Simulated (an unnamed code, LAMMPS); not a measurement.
# An extra electron or hole in glassy 88B2O3-12MgO (mol %) (116 atoms), part 2 of 4

Does an extra electron or hole in glassy 88B2O3-12MgO (mol %) (116 atoms) stay spread out, or do the atoms trap it?

unnamed code; Kohn-Sham DFT, PBE, PAW (set soft_2), plane waves.

The cell: 44 B, 3 Mg and 69 O. The quench rate of 50 K/ps is many orders above laboratory rates. The network of bonds at the start is that of the classical potential that made the cell. Sampling is at Γ alone, for a cell whose shortest periodic width is 11 Å.

So far. Step 2 (Single point at the start): The r.m.s. force at the start is 1.0 eV/Å. Step 3 (Relaxation): The relaxation converged after 19 steps, 13.1 eV below its start, with a largest force component of 0.048 eV/Å.

### Step 4. Single point at the relaxed geometry

One more single point at the end of the walk gives the fuller output and checks the residual forces.

input.yaml

```yaml
crystal:
  lattice:
    - [10.94025, 0.0, 0.0]
    - [0.0, 10.94025, 0.0]
    - [0.0, 0.0, 10.94025]
  atoms:
    - { symbol: B, position: [0.0114, 0.76177, 0.84708] }
    - { symbol: B, position: [0.60465, 0.21588, 0.94619] }
    - { symbol: B, position: [0.96663, 0.53702, 0.9489] }
    - { symbol: B, position: [0.18589, 0.35654, 0.68377] }
    - { symbol: B, position: [0.44237, 0.4828, 0.66611] }
    - { symbol: B, position: [0.12144, 0.27041, 0.09629] }
    [... 104 atom lines left out ...]
    - { symbol: O, position: [0.29207, 0.80117, 0.2163] }
    - { symbol: O, position: [0.97382, 0.55879, 0.0734] }
    - { symbol: O, position: [0.04388, 0.1797, 0.05871] }
    - { symbol: O, position: [0.55336, 0.97821, 0.08594] }
    - { symbol: O, position: [0.61831, 0.33931, 0.97588] }
    - { symbol: O, position: [0.03257, 0.76597, 0.70541] }
kpoints:
  mp_grid: { grid: [1, 1, 1] }
hamiltonian:
  xc: pbe
scf:
  occupations: { method: gaussian, width: 0.05 }
output:
  forces: true
  stress: true
  populations: true
  dos:
    method: { smearing: { sigma: 0.1 } }
    de: 0.1
    projected: { site_lists: { B: [B], Mg: [Mg], O: [O] } }
  eigenvalues: true
  write_density: true
  write_potential: true
  volumetric_format: npy
```

Run with:

```
$ dft run input.yaml --threads 4 --pin off --max-ram 8192MiB --backend cpu --events-out ev --progress --plain --runs-dir out
```

Numbers of over 12 decimals in the logs are rounded to 6 here.

The program printed:

```text
[...]
Crystal: 116 atoms, lattice volume = 1309.428 Å³
Basis set: ecut = 420 eV, 25677 PW (Γ), exchange–correlation on 150×150×150 points (8 copies of the dense FFT grid, shifted against one another)
Bands: 404, of which v1, the nominal top of the filled ones, is band 288 counted from 1 (287 counted from 0)
Symmetry: 1 space group operations
[...]
k-points: 1
[...]
SCF iter   1: F=—  HF=-51884.264348 eV  |F-HF|=—  |Δ(HF+E_count)|=         —  Δρ=3.59e-3  dr2=1.53e-1  ethr=1.77e-3  ⟨swp⟩=6.0  Hψ=1772  notcnv=0  defer=83
[...]
SCF iter   9: F=-51884.269039 eV  HF=-51884.269039 eV  |F-HF|=6.57e-9  |Δ(HF+E_count)|=   2.50e-8  Δρ=1.26e-6  dr2=2.28e-8  ethr=1.74e-11  ⟨swp⟩=23.0  Hψ=3607  notcnv=0
SCF 1 converged in 9 iterations: F = -51884.269039 eV  dr2 = 2.28e-8
[...]
WARN: The input density's exchange-correlation potential varies sharply where the density is thin. Do not read a vacuum level from v_tot or v_xc, or from such a field of the output density. On a cell that repeats whose density bears no net charge and no dipole along the vacuum's axis use v_es (v_loc + v_h of the components); [...]
SCF converged after 9 iterations
Free energy (F): -51884.269039 eV
[...]
Internal energy: -51884.269039 eV  (E = F + TS)
E sigma→0 (E₀):  -51884.269039 eV
Fermi energy:    4.362754 eV
[...]
--- Forces (eV/Å), atoms counted from 1 ---
  atom   1  B     -0.00373806    -0.01178464     0.01967800
  atom   2  B     -0.00136832     0.00865483     0.00157084
  atom   3  B      0.00171554    -0.00502484    -0.00534706
  atom   4  B      0.01369571    -0.00626657     0.02002708
  atom   5  B     -0.00374469     0.00699254     0.00048161
  atom   6  B      0.01014816    -0.01264175     0.00231801
  atom   7  B     -0.01463887    -0.00138409     0.00138645
  atom   8  B      0.00264155     0.00990696     0.00971657
  atom   9  B     -0.00110743    -0.00439178     0.00133434
  atom  10  B      0.00544815     0.00334936     0.01374256
  atom  11  B      0.00168027     0.00476679    -0.02556836
  atom  12  B     -0.00475017    -0.00832219     0.00429619
  atom  13  B      0.00573352    -0.00912209     0.02784688
  atom  14  B     -0.02663421    -0.00640401    -0.00311580
[...]
atom 115  O     -0.00026164    -0.00298257     0.00067679
  atom 116  O     -0.00172343     0.01155395    -0.02903264
  max |Σ_I F_I| component: 3.89e-5 eV/Å
--- Stress (GPa, compression-positive) ---
       -0.921640       2.086335       1.107094
        2.086338      -2.958261      -0.346602
        1.107094      -0.346593       0.287488
  P = ⅓ Tr σ = -1.1975 GPa (-11.975 kbar)
--- Band table (eV) ---
[...]
--- Löwdin populations: 116 sites ---
  site symbol       q [e]
     0      B      2.3745
     1      B      2.3044
     2      B      2.3221
[...]
115      O      6.4868
  spilling = 0.009042 (of n_electrons = 576.000000)
```

The job ended after 15 s (4 threads of Intel Xeon Platinum 8375C at 2.90GHz (Ice Lake), shared host; peak memory 1.8 GiB; 54 s of CPU time).

The program notes that the exchange-correlation potential is rough where the density is thin.

Read from the output:

| Item | Value |
| --- | --- |
| free energy | -51884.2690 eV |
| free energy per atom | -447.2782 eV/atom |
| SCF cycles | 9 |
| pressure | -1.197 GPa |
| r.m.s. force component | 0.009 eV/Å |
| longest force | 0.05382 eV/Å |
| Fermi energy | 4.363 eV |
| gap (highest filled to lowest empty level) | 4.856 eV |
| spilling of the projection | 0.009042 |

Löwdin charges by element and coordination (they lack the spilled electrons, 0.045 e an atom on average):

| element | coordination | atoms | mean charge (e) | spread | least | most |
| --- | --- | --- | --- | --- | --- | --- |
| B | all | 44 | 0.660 | 0.0298 | 0.574 | 0.702 |
| B | 3 | 40 | 0.665 | 0.025 | 0.574 | 0.702 |
| B | 4 | 4 | 0.605 | 0.0126 | 0.592 | 0.625 |
| Mg | all | 3 | 1.68 | 0.011 | 1.66 | 1.69 |
| Mg | 5 | 2 | 1.68 | 0.0125 | 1.66 | 1.69 |
| Mg | 6 | 1 | 1.68 | 0 | 1.68 | 1.68 |
| O | all | 69 | -0.418 | 0.0822 | -0.778 | -0.349 |
| O | 2 | 55 | -0.388 | 0.0494 | -0.734 | -0.349 |
| O | 3 | 14 | -0.536 | 0.0789 | -0.778 | -0.462 |

Density of states as counts of states in windows of 1 eV (from the Fermi level), total and the larger projections:

| from (eV) | to (eV) | total | O p | B p |
| --- | --- | --- | --- | --- |
| -14 | -13 | 0.0 | 0.0 | 0.0 |
| -13 | -12 | 11.6 | 8.4 | 0.6 |
| -12 | -11 | 25.1 | 17.8 | 2.3 |
| -11 | -10 | 34.3 | 23.7 | 6.5 |
| -10 | -9 | 39.1 | 26.7 | 10.4 |
| -9 | -8 | 22.1 | 15.2 | 6.0 |
| -8 | -7 | 25.7 | 17.8 | 6.5 |
| -7 | -6 | 41.9 | 31.5 | 8.1 |
| -6 | -5 | 54.6 | 45.6 | 6.1 |
| -5 | -4 | 75.1 | 69.5 | 3.0 |
| -4 | -3 | 69.7 | 66.8 | 1.3 |
| -3 | -2 | 15.0 | 14.4 | 0.3 |
| -2 | 2 | 0.0 | 0.0 | 0.0 |
| 2 | 3 | 10.2 | 1.2 | 6.8 |
| 3 | 4 | 20.9 | 3.7 | 15.7 |
| 4 | 5 | 33.6 | 5.9 | 17.7 |

Between -26 and -14 eV lie 138 more states.

The stored curve holds about 552 of the 576 electrons; the rest, give or take the few that broadening carries across the Fermi level, lie in deeper levels below its range.

The levels nearest the highest filled one (over half full), pooled over k-points and spins:

| level less the highest filled one (eV) | occupation |
| --- | --- |
| -0.459 | 2 |
| -0.357 | 2 |
| -0.323 | 2 |
| -0.232 | 2 |
| -0.0313 | 2 |
| 0 | 2 |
| 4.86 | 0 |
| 5.13 | 0 |
| 5.20 | 0 |
| 5.22 | 0 |
| 5.36 | 0 |
| 5.49 | 0 |

Electrostatic potential energy in the ac plane at fractional y = 0.543, with atoms of B and Mg and O within 0.2 Å of it. With pseudopotentials it is smooth inside the atoms' cores, unlike the true potential.

Ten even steps from '0' (-46 eV) to '9' (9 eV), each cell a mean:
```
2799999524899985227999999998500
3799998302799998778999999998510
7899999634899999888999999999865
9999999743689999999878999999998
9889999865788999999989999999999
7667899988888899999999999999998
3004799999998888999999999999997
2003789999998667999999988889987
6446899999865678999999976568898
8888999988610279999999986336899
9999999877611389999999998667568
9999999888877899999999999884014
9999999988999999999999999995115
9999999999999999999999999987668
9999999876899998888999986774358
6899998610378885237899830155466
1499998500252242004899831268862
2599998754640035237899987899973
7899996688874478889999999999997
5689998788888899999999999999987
5789999987435889999999999999975
2799999985001689999999999999720
2799999986213786458999999999720
6899999988777883005999999999853
```
Columns run along a (10.9 Å; values clipped at the 3rd and 97th percentile), rows up along c (10.9 Å). Atoms in or near the plane, at fractional coordinates: B at (0.97, 0.95), B at (0.53, 0.30), B at (0.29, 0.32), Mg at (0.05, 0.69), O at (0.39, 0.58), O at (0.41, 0.27), O at (0.93, 0.50), O at (0.53, 0.01), O at (0.79, 0.33), O at (0.97, 0.07).

Valence density in the ac plane at fractional y = 0.543, with atoms of B and Mg and O within 0.2 Å of it. It is the smooth field of the valence electrons, not physical close to the nuclei.

Ten steps, logarithmic in the rise over the least value, from '0' (0 e/Å³) to '9' (14 e/Å³), each cell a mean:
```
3210013676421135774200000001233
3210014787421013442111000001233
3210013565421001122232100001234
3210012344322210012454210000123
2110111222334321012343200000012
1331111111234321001222100000111
5995111000123321000001122111111
6996100000123321100001244322211
2552100001355532100001345432111
1100001113578642100000234433221
2100001123578631000000112234554
3100001122345420000000001136886
2100001222111100000000000135775
1000001232110000000000011224543
2110001333211111111101245543332
5421001333333333233211468754345
7631012333456754333322468753357
7531123443468864333211244421246
4321135542246643211100011100124
3211134432123321000000000000123
5321012222563100000000000001245
7420000014997212221000000001478
7420000113786235664100000002478
5310001333331247885200000001356
```
Columns run along a (10.9 Å), rows up along c (10.9 Å). Atoms in or near the plane, at fractional coordinates: B at (0.97, 0.95), B at (0.53, 0.30), B at (0.29, 0.32), Mg at (0.05, 0.69), O at (0.39, 0.58), O at (0.41, 0.27), O at (0.93, 0.50), O at (0.53, 0.01), O at (0.79, 0.33), O at (0.97, 0.07).

Filled and empty levels are parted by 4.86 eV (at Γ alone); a semilocal functional tends to put such gaps too low. In a disordered cell it changes from sample to sample, and tail or defect levels can set it. Mean Löwdin charges: B +0.66, Mg +1.68, O -0.42 e (they miss 0.90 % of the electrons, so they add up to more than the cell's charge). The largest share in the top eV of filled states is O p (97 % of the projected weight), and in the lowest eV of empty states B p (75 % of the projected weight).

### Step 5. An extra electron, atoms held

The electron count changes by one with the atoms held: a vertical process, on a uniform background, with spin and a narrow Fermi–Dirac smearing. Its energy against the neutral cell hangs on the program's zero of potential.

input.yaml

```yaml
crystal:
  lattice:
    - [10.94025, 0.0, 0.0]
    - [0.0, 10.94025, 0.0]
    - [0.0, 0.0, 10.94025]
  atoms:
    [... the 116 atom lines of step 4 ...]
total_charge: -1
kpoints:
  mp_grid: { grid: [1, 1, 1] }
hamiltonian:
  xc: pbe
scf:
  occupations: { method: fermi_dirac, width: 0.01 }
  lower_state_search: "off"
output:
  forces: true
  stress: true
  populations: true
  dos:
    method: { smearing: { sigma: 0.08 } }
    de: 0.1
    projected: { site_lists: { B: [B], Mg: [Mg], O: [O] } }
  eigenvalues: true
  write_density: true
  write_potential: true
  volumetric_format: npy
magnetization:
  spin_polarized: true
  initial_magnetization: 1
```

The program printed:

```text
[...]
Crystal: 116 atoms, lattice volume = 1309.428 Å³
Basis set: ecut = 420 eV, 25677 PW (Γ), exchange–correlation on 150×150×150 points (8 copies of the dense FFT grid, shifted against one another)
Bands: 405, of which v1, the nominal top of the filled ones, is band 289 counted from 1 (288 counted from 0)
Symmetry: 1 space group operations
[...]
k-points: 1
[...]
Starting moments: Σ|m| = 1 μB on 116 of 116 sites
[...]
SCF iter   1: F=—  HF=-51927.319536 eV  |F-HF|=—  |Δ(HF+E_count)|=         —  Δρ=5.70e-2 (↑5.68e-2 ↓5.70e-2)  dr2=1.61e2  dr2_m=6.14e-2  M=1.000 μB ∫|m|=1.010 μB  β_m=1.00  ethr=3.10e-3  ⟨swp⟩=6.0  Hψ=3532  notcnv=0  defer=127
[...]
spin=Collinear: Resta preconditioning applied to the charge; magnetization (m = ρ↑ − ρ↓) channel mixes plain (no charge-response kernel on spin).
SCF iter   2: F=—  HF=-51891.225282 eV  |F-HF|=—  |Δ(HF+E_count)|=         —  Δρ=3.02e-2 (↑3.00e-2 ↓3.02e-2)  dr2=4.93e1  dr2_m=3.92e-3  M=1.000 μB ∫|m|=1.042 μB  β_m=0.30  ethr=3.10e-3  ⟨swp⟩=3.0  Hψ=1476  notcnv=0  defer=220
[...]
SCF iter   8: F=—  HF=-51877.376560 eV  |F-HF|=—  |Δ(HF+E_count)|=   4.52e-2  Δρ=8.24e-4 (↑8.24e-4 ↓7.47e-4)  dr2=9.60e-3  dr2_m=4.76e-3  M=1.000 μB ∫|m|=1.102 μB  β_m=0.30  ethr=7.84e-6  ⟨swp⟩=4.0  Hψ=1207  notcnv=0  defer=216
[...]
spin-set hold released at iteration 8 (site moments contracting): the magnetisation degrees of freedom join the quasi-Newton model from the next iteration; the mixer history was flushed
SCF iter   9: F=—  HF=-51877.384706 eV  |F-HF|=—  |Δ(HF+E_count)|=   8.15e-3  Δρ=6.36e-4 (↑6.36e-4 ↓5.34e-4)  dr2=5.43e-3  dr2_m=2.90e-3  M=1.000 μB ∫|m|=1.123 μB  β_m=0.65  ethr=1.66e-6  ⟨swp⟩=3.0  Hψ=900  notcnv=0  defer=216
[...]
SCF iter  17: F=-51877.396026 eV  HF=-51877.396026 eV  |F-HF|=0.00e0  |Δ(HF+E_count)|=   5.41e-9  Δρ=2.97e-7 (↑2.97e-7 ↓1.91e-7)  dr2=3.06e-9  dr2_m=2.61e-10  M=1.000 μB ∫|m|=1.214 μB  ethr=2.92e-12  ⟨swp⟩=6.0  Hψ=4116  notcnv=0
SCF 1 converged in 17 iterations: F = -51877.396026 eV  dr2 = 3.06e-9
[...]
SCF converged after 17 iterations
Magnetization: 1.0000 μB (289.0000 up, 288.0000 down)
Absolute magnetization: 1.2175 μB (∫|ρ↑−ρ↓|, with the PAW one-centre terms)
[...]
Per-site moments (μB) at R_I (Å): [(0.00290377, 0.586472), (0.00137357, 0.562368), (0.000230657, 0.566531), (0.000517752, 0.546581), (0.0022552, 0.560553), [...]
Free energy (F): -51877.396026 eV
[...]
Internal energy: -51877.395899 eV  (E = F + TS)
E sigma→0 (E₀):  -51877.395962 eV
Entropy (-TS):   -0.000127 eV (-0.001 meV/atom)
Fermi energy:    7.005488 eV
[...]
--- Forces (eV/Å), atoms counted from 1 ---
  atom   1  B      0.09660689     0.16980560    -0.21310762
  atom   2  B     -0.09174901     0.00825721     0.17219881
  atom   3  B      0.04101286     0.07002238     0.02240783
  atom   4  B      0.03562787    -0.04233399    -0.08075040
  atom   5  B     -0.18533806     0.05687877    -0.07477974
  atom   6  B      0.51841262    -0.35727441     0.11927467
  atom   7  B     -0.27554099     0.47457258     0.32372685
  atom   8  B     -0.02351900    -0.47509494    -0.16390350
  atom   9  B     -0.10331297     0.15971070    -0.07543296
  atom  10  B      0.00052716     0.03003841     0.00552687
  atom  11  B      0.04750382     0.26296948     0.00627100
  atom  12  B     -0.07406376     0.00382966     0.13505308
  atom  13  B      0.20698493     0.51120568    -0.51174562
  atom  14  B     -0.00058966     0.00576980     0.02562081
[...]
atom 115  O      0.20346647    -0.15024193    -0.09480370
  atom 116  O     -0.50606405    -0.21738292     0.45846499
  max |Σ_I F_I| component: 1.53e-5 eV/Å
--- Stress (GPa, compression-positive) ---
       -0.728221       1.920671       1.020789
        1.920672      -2.788226      -0.375439
        1.020789      -0.375429       0.236031
  P = ⅓ Tr σ = -1.0935 GPa (-10.935 kbar)
--- Band table (eV) ---
[...]
--- Löwdin populations: 116 sites ---
  site symbol       q [e]    m [muB]
     0      B      2.3831     0.0069
     1      B      2.3115     0.0048
     2      B      2.3274     0.0011
[...]
115      O      6.4996     0.0045
  spilling = 0.009015 (of n_electrons = 577.000000)
```

It took 40 s on 4 threads; peak memory 3 GiB; 2.5 min of CPU time.

An extra electron, atoms held: the energy stands 6.87 eV above that of the reference, with a moment of 1.00 μB.

The levels nearest the highest filled one (over half full), pooled over k-points and spins:

| level less the highest filled one (eV) | occupation |
| --- | --- |
| -5.12 | 1 |
| -5.02 | 1 |
| -5.02 | 1 |
| 0 | 0.999 |
| 0.144 | 0.001 |
| 0.186 | 0 |
| 0.196 | 0 |
| 0.225 | 0 |

Spin density in the ac plane at fractional y = 0.543, with atoms of B and Mg and O within 0.2 Å of it.

Values in units of 1e-3 e/Å³, 13 rows by 16 columns, each cell a mean:
```
 0.2  0.0  0.0  0.0 -0.1  0.0  0.0 -0.1 -1.3 -0.1  0.0  0.0  0.0  0.1  0.4  0.2
 0.1  0.0  0.0  0.0  0.0  0.0  0.3  1.6  3.5  1.1  0.0  0.0  0.0  0.1  0.1  0.0
 0.0  0.0  0.0  0.0  0.1  0.0  0.1  0.5  0.6  0.0  0.4  0.0  0.0  0.0  0.0  0.0
 0.0  0.0  0.0  0.0  0.0  0.0  0.3  1.2  0.4  0.1  0.2  0.0  0.0  0.0  0.0  0.0
 0.0  0.0  0.1  0.4  0.3 -0.1  0.0  1.9  0.8  0.1  0.0  0.0  0.0  0.1  0.0  0.0
 0.1  0.0  0.5  2.9  4.1  0.1 -1.2  0.1  0.1  0.0  0.0  0.1  0.1  0.0  0.0  0.0
 0.0  0.0  0.2  1.0  1.6  0.3  0.0  0.0  0.0  0.0  0.0  0.0  0.0  0.0  0.0  0.3
 0.0  0.0  0.0  0.1  0.3  0.0  0.0  0.1  0.2  0.1  0.0  0.0  0.0  0.1  0.1  0.0
 0.1  0.0  0.0  0.0  0.0  0.0  0.1  0.1  0.3  0.1  0.0  0.0  0.1  0.0  0.0  0.0
 0.0  0.0  0.0  0.0  0.1  0.0  0.0  0.1  0.1  0.0  0.0  0.0  0.0  0.0  0.0  0.0
 0.1  0.3  0.1 -0.1  0.0  0.0  0.1  0.1  0.1  0.1  0.0  0.0  0.0  0.0  0.0  0.0
 0.1  0.2  0.1  0.1  0.1  0.1  0.2  0.2 -0.1  0.0  0.1  0.0  0.0  0.0  0.0  0.5
 0.1  0.0  0.0  0.0  0.0  0.0  0.0 -0.1 -2.7 -1.9 -0.1  0.0  0.0  0.0  0.1  0.1
```
Columns run along a (10.9 Å), rows up along c (10.9 Å). Atoms in or near the plane, at fractional coordinates: B at (0.97, 0.95), B at (0.53, 0.30), B at (0.29, 0.32), Mg at (0.05, 0.69), O at (0.39, 0.58), O at (0.41, 0.27), O at (0.93, 0.50), O at (0.53, 0.01), O at (0.79, 0.33), O at (0.97, 0.07).

(Continued in part 3 of 4.)

[Logs are printed without paths, hosts, clocks, repeated set-up lines and the standing remarks that a program may print on its own settings, such as how far it seeks lower states.]

[Hosts, paths, dates, database ids (printed as entryN), source tags and the programs' standing remarks are cut or masked in the printed files.]
